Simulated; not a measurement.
# TiGe2N4 bilayer, AB: dipole of the cell against applied field, fitted and tested on a withheld row

System: TiGe2N4 bilayer, AB, 8 N, 4 Ge and 2 Ti in the cell. Cell as run: a = 3.004, b = 3.004, c = 35.137 Å, angles 90.0, 90.0, 120.0°, 14 atoms. From the study “TiGe2N4 bilayer (AB) in a perpendicular field”.

Method: plane-wave DFT, LDA, built-in PAW; response to a field along the normal, atoms held. The program's warnings: vacuum below Fermi and xc potential rough in thin density. Semilocal functionals give gaps that are too small, and excitons are not included. The field series itself is without spin-orbit coupling. The outer anions sit over the metal atoms, one of several polytypes of such layers and not the lowest for every compound.

Results; the value marked ? is withheld:

```csv
applied field (V/Å),dipole of the cell (e·Å)
-0.25,-0.1727
-0.03,-0.0148
0,0.0066
0.03,0.0280
0.15,?
0.25,0.1851
```

Q: Choose a law, fit it, and give the withheld dipole of the cell (applied field = 0.15 V/Å).

**Law.** In a weak field the induced dipole is proportional to the field, so the points should lie on a straight line whose intercept is the permanent dipole. In symbols, p = c0 + c1 F, with dipole of the cell in e·Å.

**Fit.** Least squares on 5 rows: the means are 0 for F and 0.00644 for the value; the sums about the means are Sxx = 0.1268 and Sxy = 0.090734. So c1 = Sxy/Sxx = 0.715568 and c0 = 0.00644 − c1 × 0 = 0.00644.

```csv
applied field (V/Å),computed,fit,computed − fit
-0.25,-0.1727,-0.17245,-0.00025
-0.03,-0.0148,-0.01503,0.00023
0,0.0066,0.00644,0.00016
0.03,0.0280,0.02791,0.00009
0.25,0.1851,0.18533,-0.00023
```

The slope, 0.716 e Å²/V, is the response of the cell; times 14.40 eV Å it is a polarisability volume α of 10.3 Å³. Over the cell's area of 7.816 Å², 4πα/A = 16.6 Å, which in a slab model is d (1 − 1/ε).

**Prediction.** At applied field = 0.15 V/Å the law predicts 0.11378 e·Å. The computed value is 0.1136 e·Å, 0.00018 below the prediction (0.2 % of it). The row lies between fitted rows, so this is an interpolation. The miss is about equal to the rms residual of the fit, 0.00020.

Measured cost of this study's runs, whether or not they are used above (LDA, TiGe2N4, 14 atoms, k-mesh 18×18×1, cutoff 420 eV), all on 4 threads of Intel Xeon Platinum 8488C (Sapphire Rapids), shared host:

| run | runs | wall time |
| --- | --- | --- |
| SCF, bands and DOS | 2 | 63 to 73 s each |
| SCF and bands | 4 | 38 to 50 s each |

[Logs are printed without paths, hosts, clocks, repeated set-up lines and the standing remarks that a program may print on its own settings, such as how far it seeks lower states.]

[Hosts, paths, dates, database ids (printed as entryN), source tags and the programs' standing remarks are cut or masked in the printed files.]

[Maps of the electrostatic potential energy from the program leave out the sawtooth potential of an applied field or a dipole correction, so their vacuum need not be flat; planar profiles and work functions include it.]
